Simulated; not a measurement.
# LiPbBr3 (model cell, started as cubic perovskite with Pb in the octahedra): phonon inputs changed

Which inputs matter for the phonons of LiPbBr3 (model cell, started as cubic perovskite with Pb in the octahedra), and which break the run?

Calculated with an electronic-structure code; DFT LDA, scalar-relativistic, plane waves, PAW; PAW set soft_1.

This is a report of a sequence of runs, with most program output left out.

The structure was built from a prototype and need not be the compound's stable phase.

In doubt: the program warns that the response may not be converged on this k-mesh (step 2), which bears on the force constants and all frequencies.

### Step 1. The starting structure

Symmetry: Pm-3m, No. 221, cubic system. Conventional cell: a = 5.749 Å, b = 5.749 Å, c = 5.749 Å, α = 90.00°, β = 90.00°, γ = 90.00°. Li has 12 Br at 4.07 Å nearest. Nearest to Pb lie 6 Br at 2.87 Å. Nearest to Br lie 2 Pb at 2.87 Å. Farther neighbours and most contacts between anions are not listed.

### Step 2. Modes at Γ

The cell comes from relaxations at this level that are not shown. The zone centre comes first: it holds the modes that light can see, as far as symmetry allows. The response to a homogeneous field gives the Born charges and the dielectric tensor.

Input file input.yaml:

```yaml
crystal:
  lattice:
    - [5.7491619174, 0.0, 0.0]
    - [0.0, 5.7491619174, 0.0]
    - [0.0, 0.0, 5.7491619174]
  atoms:
    - { symbol: Li, position: [0.0, 0.0, 0.0] }
    - { symbol: Pb, position: [0.5, 0.5, 0.5] }
    - { symbol: Br, position: [0.5, 0.5, 0.0] }
    - { symbol: Br, position: [0.5, 0.0, 0.5] }
    - { symbol: Br, position: [0.0, 0.5, 0.5] }
kpoints:
  mp_grid: { grid: [8, 8, 8] }
hamiltonian:
  xc: lda
  pseudopotentials: { kind: paw, paw: { folder: soft_1 }, xc_functional: pbe }
scf:
  occupations: { method: fixed }
output:
  eigenvalues: true
phonons:
  method: dfpt
  dielectric: true
  rigid_motions: translations
```

Run with:

```bash
$ dft run input.yaml --threads 4 --pin off --max-ram 16384MiB --backend cpu --events-out ev --progress --plain --runs-dir out
```

Wall time 2.5 min (4 threads of Arm Neoverse V1, shared host); peak memory 3 GiB; 9.2 min of CPU time.

This step gave:

| Quantity | Value |
| --- | --- |
| gap on the k-mesh | 0.9563 eV |
| volume per atom | 38.01 Å³ |
| sum-rule residual before enforcement | 6.18e-5 eV/Å² |
| miss of the charge sum rule | 0.009148 e |
| estimated error of the dielectric tensor | 0.08295 |
| estimated error of the Born charges | 0.08567 e |
| point group | m-3m |
| highest optical mode at the zone centre (no LO-TO term) | 124.4 cm⁻¹ |
| lowest optical zone-centre mode | -161.7 cm⁻¹ |
| mean high-frequency dielectric constant | 5.162 |
| largest Born charge (third of the trace) | 4.362 e |
| top of the zone-centre spectrum with the field | 192.1 cm⁻¹ |

Without the LO-TO term. Patterns of degenerate modes are one choice out of their space. Modes at Γ, with each element's share of the kinetic energy (negative means imaginary):

```
mode  frequency (cm⁻¹)  symmetry  Li %  Pb %  Br %
   1            -161.7       T1u    94     0     6
   2            -161.7       T1u    94     0     6
   3            -161.7       T1u    94     0     6
   4             -36.0       T2u     0     0   100
   5             -36.0       T2u     0     0   100
   6             -36.0       T2u     0     0   100
   7               0.0  acoustic     2    46    53
   8               0.0  acoustic     2    46    53
   9               0.0  acoustic     2    46    53
  10              37.6       T1u     4    31    65
  11              37.6       T1u     4    31    65
  12              37.6       T1u     4    31    65
  13             124.4       T1u     0    23    77
  14             124.4       T1u     0    23    77
  15             124.4       T1u     0    23    77
```

Displacements in mode 1 (-161.7 cm⁻¹), the largest set to 1:
```
Li1  0.00  0.05  1.00
Pb2  0.00  0.00  0.00
Br3  0.00  0.00  0.01
Br4  0.00  0.00 -0.05
Br5  0.00  0.00 -0.05
```

Displacements in mode 13 (124.4 cm⁻¹), the largest set to 1:
```
Li1  0.00 -0.03 -0.07
Pb2  0.01 -0.16 -0.34
Br3  0.00 -0.02  1.00
Br4  0.00  0.46 -0.05
Br5 -0.01 -0.02 -0.05
```

Before it was imposed, the acoustic sum rule was missed by 6.2e-5 eV/Å² and the charge sum rule by 0.0091 e. Small misses are needed for a sound result but don't prove that mesh and cutoff are converged. The lowest optical mode is imaginary, 161.7i cm⁻¹, so the energy falls along it.

The log warns of the k mesh: “the force constants stand on the 8×8×8 k-mesh, whose period is 10.63 times the interband length at k = (-0.5000, -0.5000, -0.5000), direct gap 1.181 eV, under 14: take them and everything formed from them as unconverged”.

### Step 3. The dispersion

Stability and thermal properties need the whole zone. Linear response on a 2×2×2 q mesh gives force constants as far as a supercell of that size would, and the tensors from the zone-centre run are typed in so that the long-range dipole term is interpolated apart.

input.yaml, the sections that differ from step 2:

```yaml
phonons:
  method: dfpt
  qmesh: [2, 2, 2]
  temperatures: { t_max: 1000, t_step: 50 }
  qpath:
    path:
      - [[0.0, 0.0, 0.0], [0.0, 0.5, 0.0], [0.5, 0.5, 0.0], [0.0, 0.0, 0.0], [0.5, 0.5, 0.5], [0.0, 0.5, 0.0]]
      - [[0.5, 0.5, 0.5], [0.5, 0.5, 0.0]]
    npoints: 10
  non_analytic_term:
    high_frequency_dielectric_tensor: [[5.1615, 0.0, 0.0], [0.0, 5.1615, 0.0], [0.0, 0.0, 5.1615]]
    born_effective_charges:
      - { species: Li, tensor: [[1.3916, 0.0, 0.0], [0.0, 1.3916, 0.0], [0.0, 0.0, 1.3916]] }
      - { species: Pb, tensor: [[4.3618, 0.0, 0.0], [0.0, 4.3618, 0.0], [0.0, 0.0, 4.3618]] }
      - { species: Br, tensor: [[-0.7097, 0.0, 0.0], [0.0, -0.7097, 0.0], [0.0, 0.0, -4.334]] }
      - { species: Br, tensor: [[-0.7097, 0.0, 0.0], [0.0, -4.334, 0.0], [0.0, 0.0, -0.7097]] }
      - { species: Br, tensor: [[-4.334, 0.0, 0.0], [0.0, -0.7097, 0.0], [0.0, 0.0, -0.7097]] }
    source: "zone-centre run at this cell"
# crystal, kpoints, hamiltonian, scf, output: as in step 2
```

Run time: 5 min. Hardware: 4 threads; peak memory 1.5 GiB.

Numbers from this step:

- sum-rule residual before enforcement: 1.43e-5 eV/Å²
- lowest frequency on the path: -161.7 cm⁻¹
- highest frequency on the path or at a solved wavevector: 192.1 cm⁻¹
- lowest mode on the q mesh (acoustic modes at Γ apart): -161.7 cm⁻¹

Frequencies (cm⁻¹) solved at each irreducible wavevector; negative means imaginary. Frequencies by wavevector, by row:

```
q in reciprocal lattice units  star  mode 1  mode 2  mode 3  mode 4  mode 13  mode 14  mode 15
                        0 0 0     1  -161.7  -161.7  -161.7     -36    124.4    124.4    124.4
                     0 0 -0.5     3  -154.9  -154.9   -33.4   -33.4    124.4    124.4    179.8
                  0 -0.5 -0.5     3  -146.6  -139.9  -139.9     -51    124.4    162.5    178.2
               -0.5 -0.5 -0.5     1  -159.1  -159.1  -159.1   -51.1    162.2    162.2    181.4
```

Symmetry leaves 4 wavevectors to solve. The lowest mode among them, the acoustic zeros apart, lies at Γ and is imaginary, 161.7i cm⁻¹, so the energy falls along it.

### Step 4. Test: a typed displacement of 0.3 Å

The change under test: a typed displacement of 0.3 Å. A short step drowns in force noise and a long one picks up anharmonic terms. Against the base run the input also has finite displacements, to which this key belongs, in place of linear response, in the unit cell, no typed dielectric and Born tensors and a cap on SCF iterations.

input.yaml, the sections that differ from step 3:

```yaml
scf:
  occupations: { method: fixed }
  max_iter: 100
phonons:
  method: fd
  supercell: [1, 1, 1]
  amplitude: 0.3
# crystal, kpoints, hamiltonian, output: as in step 3
```

Wall time 69 s (4 threads); peak memory 0.79 GiB; 4.4 min of CPU time.

This step gave:

* sum-rule residual before enforcement: 0.002283 eV/Å²
* highest optical mode at the zone centre (no LO-TO term): 124.6 cm⁻¹

Without the LO-TO term. Patterns of degenerate modes are one choice out of their space. The modes at Γ (shares of kinetic energy by element, %) (negative means imaginary):

```
mode  frequency (cm⁻¹)  symmetry  Li %  Pb %  Br %
   1            -161.7       T1u    94     0     6
   2            -161.7       T1u    94     0     6
   3            -161.7       T1u    94     0     6
   4             -36.0       T2u     0     0   100
   5             -36.0       T2u     0     0   100
   6             -36.0       T2u     0     0   100
   7               0.0  acoustic     2    46    53
   8               0.0  acoustic     2    46    53
   9               0.0  acoustic     2    46    53
  10              37.6       T1u     4    31    65
  11              37.6       T1u     4    31    65
  12              37.6       T1u     4    31    65
  13             124.6       T1u     0    23    77
  14             124.6       T1u     0    23    77
  15             124.6       T1u     0    23    77
```

With finite displacements and a typed displacement of 0.3 Å in place of linear response, the modes at Γ move by up to 0.2 cm⁻¹. The program judged the typed step too long and went on with 0.0375 Å, as its log says.

### Step 5. Results

| Item | Value |
| --- | --- |
| highest optical mode at the zone centre (no LO-TO term), base | 124 cm⁻¹ |
| lowest optical zone-centre mode, base | -162 cm⁻¹ |
| highest optical mode at the zone centre (no LO-TO term), a typed displacement of 0.3 Å | 125 cm⁻¹ |
| lowest optical zone-centre mode, a typed displacement of 0.3 Å | -162 cm⁻¹ |

What this shows: With finite displacements and a typed displacement of 0.3 Å in place of linear response, the modes at Γ move by up to 0.2 cm⁻¹. The program judged the typed step too long and went on with 0.0375 Å, as its log says. The base run itself has imaginary modes: it ran to its end, but the structure is not a minimum. With the field response the log warns that the k mesh is coarse for the force constants too, so the frequencies may not be converged. In at least one run the field response is not settled by the k meshes in reach, so its dielectric tensor, Born charges and longitudinal modes are rough. Spin-orbit coupling is left out, which can matter for the heavy elements here. The PAW files were made for PBE and serve the other functionals too. The starting cell was built on a prototype and not taken from a measurement, so the phase need not exist. These are harmonic frequencies at zero temperature: anharmonic shifts, linewidths and thermal expansion are left out.

[Logs are printed without paths, hosts, clocks, repeated set-up lines and the standing remarks that a program may print on its own settings, such as how far it seeks lower states.]

[Hosts, paths, dates, database ids (printed as entryN), source tags and the programs' standing remarks are cut or masked in the printed files.]
